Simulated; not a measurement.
# Changing one interface of CoSi2/GaP/NiSi2, part 5 of 7

Aim: how does a layer inserted at one face change the conductance of CoSi2/GaP/NiSi2? The lower electrode is CoSi2 fluorite(111) turned by 180 degrees (type B), the upper one NiSi2 fluorite(111); the barrier is GaP zinc blende(111) (whole bilayers). In the first transport cell, after relaxation, the nearest pair of electrode and barrier is Si–P at 2.30 Å, along the normal, at the lower face and Si–Ga at 2.47 Å, along the normal, at the upper one. Added layers are forced onto the same net, whatever their own spacing. All share a net of side 3.843 Å, which strains the lower electrode by +1.4 %, the upper one by +0.1 % and the barrier by -1.4 %, against typed lattice constants near PBE's. The first steps treat the bulk electrodes alone.

PBE DFT, plane waves, PAW files (the session's first sound run).

So far, transmission at the Fermi level (a spin, zone mean): step 5 (transmission over a wide range of energy, inserted clean, atomic planes in the …) 0.0569; step 6 (conductance on a fine mesh, inserted clean, atomic planes in the barrier 6) 0.0469. Also channels of the lower lead: step 5 1.27; step 6 1.37.

## 8. Transmission over a wide range of energy, inserted 1 monolayer of Al at the left face, gap between the electrodes 13.52 Å

This step: PBE DFT, plane waves, PAW files; ballistic transmission by layer matching between semi-infinite leads.

System of this step: CoSi2/1 monolayer of Al/GaP/NiSi2. The cell holds 58 atoms: 9 Co, 34 Si, 1 Al, 3 P, 3 Ga and 8 Ni. Cell: a = 3.843 Å, b = 3.843 Å, c = 78.123 Å, α = 90.0°, β = 90.0°, γ = 120.0°. Regions: left electrode, 26 atoms (9 Co and 17 Si); barrier, 7 atoms (1 Al, 3 P and 3 Ga); right electrode, 25 atoms (17 Si and 8 Ni). Vacuum lies along c.

A wide window again for the changed junction, to set beside the clean one.

The input, input.yaml:

```yaml
crystal:
  lattice:
    - [3.843, 0.0, 0.0]
    - [-1.9215, 3.3281356267, 0.0]
    - [0.0, 0.0, 78.1228367957]
  atoms:
    - { symbol: Co, position: [0.33333333, 0.66666667, 0.089602481] }
    - { symbol: Si, position: [0.0, 0.0, 0.0991377479] }
    - { symbol: Si, position: [0.33333333, 0.66666667, 0.1192886151] }
    - { symbol: Co, position: [0.0, 0.0, 0.128823882] }
    - { symbol: Si, position: [0.66666667, 0.33333333, 0.1383591489] }
    - { symbol: Si, position: [0.0, 0.0, 0.1585100161] }
    - { symbol: Co, position: [0.66666667, 0.33333333, 0.168045283] }
    - { symbol: Si, position: [0.33333333, 0.66666667, 0.17758055] }
    - { symbol: Si, position: [0.66666667, 0.33333333, 0.1977314171] }
    - { symbol: Co, position: [0.33333333, 0.66666667, 0.207266684] }
    - { symbol: Si, position: [0.0, 0.0, 0.216801951] }
    - { symbol: Si, position: [0.33333333, 0.66666667, 0.2369528181] }
    - { symbol: Co, position: [0.0, 0.0, 0.246488085] }
    - { symbol: Si, position: [0.66666667, 0.33333333, 0.256023352] }
    - { symbol: Si, position: [0.0, 0.0, 0.2761742191] }
    - { symbol: Co, position: [0.66666667, 0.33333333, 0.285709486] }
    - { symbol: Si, position: [0.33333333, 0.66666667, 0.295244753] }
    - { symbol: Si, position: [0.66666667, 0.33333333, 0.3153956201] }
    - { symbol: Co, position: [0.33333333, 0.66666667, 0.324930887] }
    - { symbol: Si, position: [0.0, 0.0, 0.334466154] }
    - { symbol: Si, position: [0.33333333, 0.66666667, 0.3546170211] }
    - { symbol: Co, position: [0.0, 0.0, 0.364152288] }
    - { symbol: Si, position: [0.66666667, 0.33333333, 0.373687555] }
    - { symbol: Si, position: [0.0, 0.0, 0.3938384221] }
    - { symbol: Co, position: [0.66666667, 0.33333333, 0.403373689] }
    - { symbol: Si, position: [0.33333333, 0.66666667, 0.4137211594] }
    - { symbol: Al, position: [0.66666667, 0.33333333, 0.4327414578] }
    - { symbol: P, position: [0.66666667, 0.33333333, 0.4626708533] }
    - { symbol: Ga, position: [0.0, 0.0, 0.4733929821] }
    - { symbol: P, position: [0.0, 0.0, 0.5037188125] }
    - { symbol: Ga, position: [0.33333333, 0.66666667, 0.5143121519] }
    - { symbol: P, position: [0.33333333, 0.66666667, 0.5446560537] }
    - { symbol: Ga, position: [0.66666667, 0.33333333, 0.5552310252] }
    - { symbol: Si, position: [0.66666667, 0.33333333, 0.5867299541] }
    - { symbol: Ni, position: [0.0, 0.0, 0.5969332258] }
    - { symbol: Si, position: [0.33333333, 0.66666667, 0.6071629437] }
    - { symbol: Si, position: [0.0, 0.0, 0.6271652592] }
    - { symbol: Ni, position: [0.33333333, 0.66666667, 0.6373949772] }
    - { symbol: Si, position: [0.66666667, 0.33333333, 0.6476246951] }
    - { symbol: Si, position: [0.33333333, 0.66666667, 0.6676270106] }
    - { symbol: Ni, position: [0.66666667, 0.33333333, 0.6778567286] }
    - { symbol: Si, position: [0.0, 0.0, 0.6880864465] }
    - { symbol: Si, position: [0.66666667, 0.33333333, 0.708088762] }
    - { symbol: Ni, position: [0.0, 0.0, 0.71831848] }
    - { symbol: Si, position: [0.33333333, 0.66666667, 0.7285481979] }
    - { symbol: Si, position: [0.0, 0.0, 0.7485505134] }
    - { symbol: Ni, position: [0.33333333, 0.66666667, 0.7587802314] }
    - { symbol: Si, position: [0.66666667, 0.33333333, 0.7690099493] }
    - { symbol: Si, position: [0.33333333, 0.66666667, 0.7890122648] }
    - { symbol: Ni, position: [0.66666667, 0.33333333, 0.7992419828] }
    - { symbol: Si, position: [0.0, 0.0, 0.8094717007] }
    - { symbol: Si, position: [0.66666667, 0.33333333, 0.8294740162] }
    - { symbol: Ni, position: [0.0, 0.0, 0.8397037342] }
    - { symbol: Si, position: [0.33333333, 0.66666667, 0.8499334521] }
    - { symbol: Si, position: [0.0, 0.0, 0.8699357676] }
    - { symbol: Ni, position: [0.33333333, 0.66666667, 0.8801654856] }
    - { symbol: Si, position: [0.66666667, 0.33333333, 0.8903952035] }
    - { symbol: Si, position: [0.33333333, 0.66666667, 0.910397519] }
kpoints:
  mp_grid: { grid: [8, 8, 1] }
scf:
  occupations: { method: fermi_dirac, width: 0.1 }
  max_iter: 150
hamiltonian:
  xc: pbe
output:
  transmission:
    kmesh: [12, 12]
    e_range: [-2.5, 2.5]
    de: 0.1
    leads: [[11, 14], [44, 47]]
  dos: { projected: true, e_range: [-6, 5], de: 0.05 }
  write_potential: true
  write_density: true
  volumetric_format: npy
  elf: true
```

Run with:

```sh
dft run input.yaml --threads 8 --pin off --max-ram 24576MiB --backend cpu --events-out ev --progress --plain --runs-dir out
```

Numbers of over 12 decimals in the logs are rounded to 6 here.

What it wrote:

```text
[...]
Crystal: 58 atoms, lattice volume = 999.193 Å³
Basis set: ecut = 420 eV, 19461 PW (Γ)
Bands: 303, of which v1, the nominal top of the filled ones, is band 245 counted from 1 (244 counted from 0)
Symmetry: 6 space group operations
[...]
k-points: 10 of 64 (time reversal used)
[...]
SCF iter   1: F=—  HF=-128643.732657 eV  |F-HF|=—  |Δ(HF+E_count)|=         —  Δρ=9.80e-3  dr2=1.15e1  ethr=1.77e-3  ⟨swp⟩=8.5  Hψ=15212  notcnv=0  defer=127
[...]
SCF iter  13: F=-128643.586882 eV  HF=-128643.586882 eV  |F-HF|=6.39e-9  |Δ(HF+E_count)|=   3.35e-9  Δρ=1.03e-6  dr2=1.54e-8  ethr=2.04e-11  ⟨swp⟩=22.8  Hψ=11980  notcnv=0
SCF 1 converged in 13 iterations: F = -128643.586882 eV  dr2 = 1.54e-8
[...]
transmission: 149 of 1444 steps passed
transmission: 301 of 1444 steps passed
[...]
transmission: 1444 of 1444 steps passed
[...]
SCF converged after 13 iterations
Free energy (F): -128643.586882 eV
[...]
Internal energy: -128642.966219 eV  (E = F + TS)
E sigma→0 (E₀):  -128643.276551 eV
Entropy (-TS):   -0.620663 eV (-10.701 meV/atom)
Fermi energy:    8.809311 eV
[...]
--- Band table (eV; the first three rows and the last of 10) ---
  k-point 0: bands = [... 241 lower, 10.0323, 10.0679, 10.0799, 10.0799, 10.1417, 10.2208, 10.3998, 10.4456, ... 54 higher]
  k-point 1: bands = [... 241 lower, 9.5998, 9.6122, 9.6864, 9.7968, 9.8342, 9.9201, 9.9627, 10.0356, ... 54 higher]
  k-point 2: bands = [... 241 lower, 8.8308, 8.8838, 8.9061, 8.9831, 9.1004, 9.1772, 9.2966, 9.3962, ... 54 higher]
  k-point 9: bands = [... 241 lower, 7.9670, 7.9910, 8.1250, 8.2230, 8.2404, 8.3031, 8.3329, 8.3476, ... 54 higher]
--- Transmission ---
  basis      : 109 plane waves across, 76 finite elements along
  points     : 19, standing for a mesh of 12 x 12
[...]
channels       : 1.270833e0 a spin
[...]
slowest decay  : 0.1077 /Å at (0.4167, 0.0833)
[...]
channels       : 1.159722e0 a spin
[...]
slowest decay  : 0.0805 /Å at (0.2500, 0.1667)
  junction   : crystal 0 to crystal 1, 20.79 to 57.70 Å
    transmission   : 2.359479e-2 a spin
[...]
```

Wall time 4.1 min (8 threads of Arm Neoverse V2, shared host); peak memory 11 GiB.

Numbers from this step:

```
free energy                                         : -128643.5869 eV
Fermi energy                                        : 8.809 eV
transmission at the Fermi level (a spin, zone mean) : 0.02359
channels of the lower lead                          : 1.271
channels of the upper lead                          : 1.160
potential step in the lower lead                    : 8.1 meV
```

One spin. Transmission, zone mean against energy, zero at the Fermi level:

```
energy (eV)  transmission, zone mean
      -2.50                   0.0852
      -2.30                   0.0795
      -2.00                   0.0757
      -1.80                    0.138
      -1.50                   0.0980
      -1.30                   0.0399
      -1.10                   0.0405
      -0.80                   0.0130
      -0.60                   0.0142
      -0.40                  0.00896
      -0.10                   0.0231
       0.00                   0.0236
       0.10                   0.0211
       0.40                   0.0228
       0.60                   0.0277
       0.80                  0.00801
       1.10                   0.0292
       1.30                   0.0476
       1.50                   0.0418
       1.80                   0.0441
       2.00                    0.172
       2.30                    0.577
       2.40                    0.703
       2.50                    0.625
```

One spin. Open channels, zone mean against energy, zero at the Fermi level:

```
energy (eV)  lower lead  upper lead
      -2.50        1.23        1.67
      -2.30        1.35        1.80
      -2.20        1.40        1.76
      -2.00        1.55        1.88
      -1.80        2.04        1.84
      -1.60        1.94        1.72
      -1.50        1.69        1.59
      -1.30        1.49        1.31
      -1.10        1.67        1.19
      -0.90        1.63        1.02
      -0.80        1.76        1.02
      -0.60        1.94       0.854
      -0.40        1.83       0.681
      -0.30        1.62       0.701
      -0.10        1.35        1.12
       0.00        1.27        1.16
       0.10        1.27        1.12
       0.30        1.06        1.41
       0.40       0.979        1.37
       0.60       0.903        1.63
       0.80       0.681        1.80
       0.90       0.639        1.92
       1.10       0.597        2.13
       1.30       0.514        1.55
       1.50       0.611        1.40
       1.60       0.882        1.03
       1.80       0.924       0.674
       2.00        1.34        1.33
       2.20        1.72        2.70
       2.30        1.72        2.92
       2.50        1.79        2.83
```

Transmission over k1 and k2. At 0.0000 eV from the Fermi level; zeros and values more than six decades under the largest are shown at that floor.

log10 of the mean of each cell; the least values stand at a floor. Values, 12 rows by 12 columns:
```
-6.5 -3.0 -2.3 -6.5 -6.5 -2.3 -3.0 -6.5 -6.5 -6.5 -6.5 -6.5
-3.8 -2.3 -1.5 -2.1 -4.2 -2.1 -1.5 -2.3 -3.8 -6.5 -6.5 -6.5
-6.5 -6.5 -2.1 -1.3 -1.7 -1.7 -1.3 -2.1 -6.5 -6.5 -6.5 -6.5
-3.8 -6.5 -4.2 -1.7 -1.2 -1.2 -1.2 -1.7 -4.2 -6.5 -3.8 -6.5
-6.5 -2.3 -2.1 -1.7 -1.2 -0.5 -0.5 -1.2 -1.7 -2.1 -2.3 -6.5
-6.5 -3.0 -1.5 -1.3 -1.2 -0.5 -4.5 -0.5 -1.2 -1.3 -1.5 -3.0
-6.5 -6.5 -2.3 -2.1 -1.7 -1.2 -0.5 -0.5 -1.2 -1.7 -2.1 -2.3
-3.8 -6.5 -3.8 -6.5 -4.2 -1.7 -1.2 -1.2 -1.2 -1.7 -4.2 -6.5
-6.5 -6.5 -6.5 -6.5 -6.5 -2.1 -1.3 -1.7 -1.7 -1.3 -2.1 -6.5
-3.8 -6.5 -6.5 -6.5 -3.8 -2.3 -1.5 -2.1 -4.2 -2.1 -1.5 -2.3
-6.5 -6.5 -6.5 -6.5 -6.5 -6.5 -3.0 -2.3 -6.5 -6.5 -2.3 -3.0
-6.5 -6.5 -3.8 -6.5 -3.8 -6.5 -6.5 -6.5 -3.8 -6.5 -3.8 -6.5
```
Columns: k1 (b1) from -0.5 to 0.417; rows upwards: k2 (b2) from -0.5 to 0.417.

Open channels of the lower lead over k1 and k2. At 0.0000 eV from the Fermi level.

Ten even steps from '0' (0.00) to '9' (3.00):
```
033333300000
336636633000
336666663300
333699963330
036699996630
036699999663
003669999663
303336999633
300336666663
300033663663
000000333333
003330003330
```
Columns: k1 (b1) from -0.5 to 0.417; rows upwards: k2 (b2) from -0.5 to 0.417.

Open channels of the upper lead over k1 and k2. At 0.0000 eV from the Fermi level.

Ten even steps from '_' (0.00) to '@' (3.00):
```
------____--------____--
------**--**------______
____**@@****@@**________
--__--**@@--@@**--__----
----****--****--****----
------@@@@******@@@@----
------****--****--****--
------__--**@@--@@**--__
__________**@@****@@**__
--______------**--**----
----____--------____----
------__----------__----
```
Columns: k1 (b1) from -0.5 to 0.417; rows upwards: k2 (b2) from -0.5 to 0.417.

Projected DOS an atom over height of the atomic layer and energy from the Fermi level. Layers: Co Si Si Co Si Si Co Si Si Co Si Si Co Si Si Co Si Si Co Si Si Co Si Si Co Si Al P Ga P Ga P Ga Si Ni Si Si Ni Si Si Ni Si Si Ni Si Si Ni Si Si Ni Si Si Ni Si Si Ni Si Si; projections on atoms miss part of the total, and the computed bands can run out at the top of the range; a column is the mean of 4 neighbouring layers, the last of those left over.

Ten even steps from '_' (0.05 states/eV) to '@' (2.90 states/eV), each cell a mean:
```
______________________________
__....__..........__________..
__..................__....__..
....______..........__....__..
....______....................
::............................
................____________..
__________________............
..________________............
..__________________________..
--..........__________________
**::::--::::::______________..
##::::++::::::__..______....::
++====##======..::........::::
::....--..::::::==..::::::::..
::....::....--::==--==::::==..
::....::....::::--++@@++++@@..
::----------::::..::==::::==..
................::::--::::--..
__............__..--==----==__
____________..____..::......__
__________________..........__
```
Columns: height of the atomic layer (Å) from 8.53 to 70.3 (not evenly spaced); rows upwards: energy from the Fermi level (eV) from -6 to 5.

Electrostatic potential energy in the ca plane at fractional y = 0.333, with atoms of Si and Co and Al and P and Ga and Ni within 0.2 Å of it. With pseudopotentials it is smooth inside the atoms' cores, unlike the true potential.

Ten even steps from '0' (-48 eV) to '9' (12 eV), each cell a mean:
```
99999888999888999888899988899999999999999999
99997435798523688766689742479999999999999997
99984001586100387678678500058999999999999986
99984001586100377688678500048999999999999986
99997324798412688666688731379999999999999997
99998878999878899877899987899999999999999998
99999999999999999999999999999999999999999999
98888999998999889999999999988999998889999999
98888999998899889999999999988999998888999999
99999999999999999999999999999999999999999999
```
Columns run along c (16.0 Å, from fractional 0.35 to 0.55 of the cell; values clipped at the 3rd and 97th percentile), rows up along a (3.8 Å). Atoms in or near the plane, at fractional coordinates: Si at (0.37, 0.67), Co at (0.40, 0.67), Al at (0.43, 0.67), P at (0.46, 0.67).

ELF in the ca plane at fractional y = 0.333, with atoms of Si and Co and Al and P and Ga and Ni within 0.2 Å of it. It is the smooth field of the valence electrons, not physical close to the nuclei.

Ten even steps from '0' (0.01) to '9' (0.93), each cell a mean:
```
67655443223567644567788741012444311124543223
66456522432365214898668862000111100012321124
42337625983252113999203762000000000002210013
42337626993252112999202762000000000001210013
65446522542365104898657862000011000012221124
67665532223467644567889751012344210024543223
45544455555566643224566532124676421235676421
33333346665555431001233222246887532246776410
33333346665544431000122222246887532246776410
44443455555556542223565432235776432235776421
```
Columns run along c (16.0 Å, from fractional 0.37 to 0.57 of the cell), rows up along a (3.8 Å). Atoms in or near the plane, at fractional coordinates: Si at (0.37, 0.67), Co at (0.40, 0.67), Al at (0.43, 0.67), P at (0.46, 0.67), Ga at (0.56, 0.67).

Valence density in the ca plane at fractional y = 0.333, with atoms of Si and Co and Al and P and Ga and Ni within 0.2 Å of it. It is the smooth field of the valence electrons, not physical close to the nuclei.

Ten steps, logarithmic in the rise over the least value, from '0' (0 e/Å³) to '9' (30 e/Å³), each cell a mean:
```
00000000000011110000111110000011111111112211
00000000000013431111111110000001111111135531
00000000000026973111101110000001110111269962
00000000000027983111101100000001100111269962
00000000000013542111111110000001111111136631
00000000000011111001111110000001111111112211
00011100000111100000011111111111111101111111
00112110000111000000001111111111111000111111
00112110000111000000001111111111110000111111
00111100000111100000011111111111111000111111
```
Columns run along c (16.0 Å, from fractional 0.49 to 0.69 of the cell), rows up along a (3.8 Å). Atoms in or near the plane, at fractional coordinates: Ga at (0.56, 0.67), Si at (0.59, 0.67), Si at (0.65, 0.67), Ni at (0.68, 0.67).

At the Fermi level the transmission is 0.024, as a zone mean for one spin on this coarse mesh. In the worse lead the potential repeats within 11 meV, which the program lets pass.

(Part 5 of 7 ends here.)

[Logs are printed without paths, hosts, clocks, repeated set-up lines and the standing remarks that a program may print on its own settings, such as how far it seeks lower states.]

[Hosts, paths, dates, database ids (printed as entryN), source tags and the programs' standing remarks are cut or masked in the printed files.]
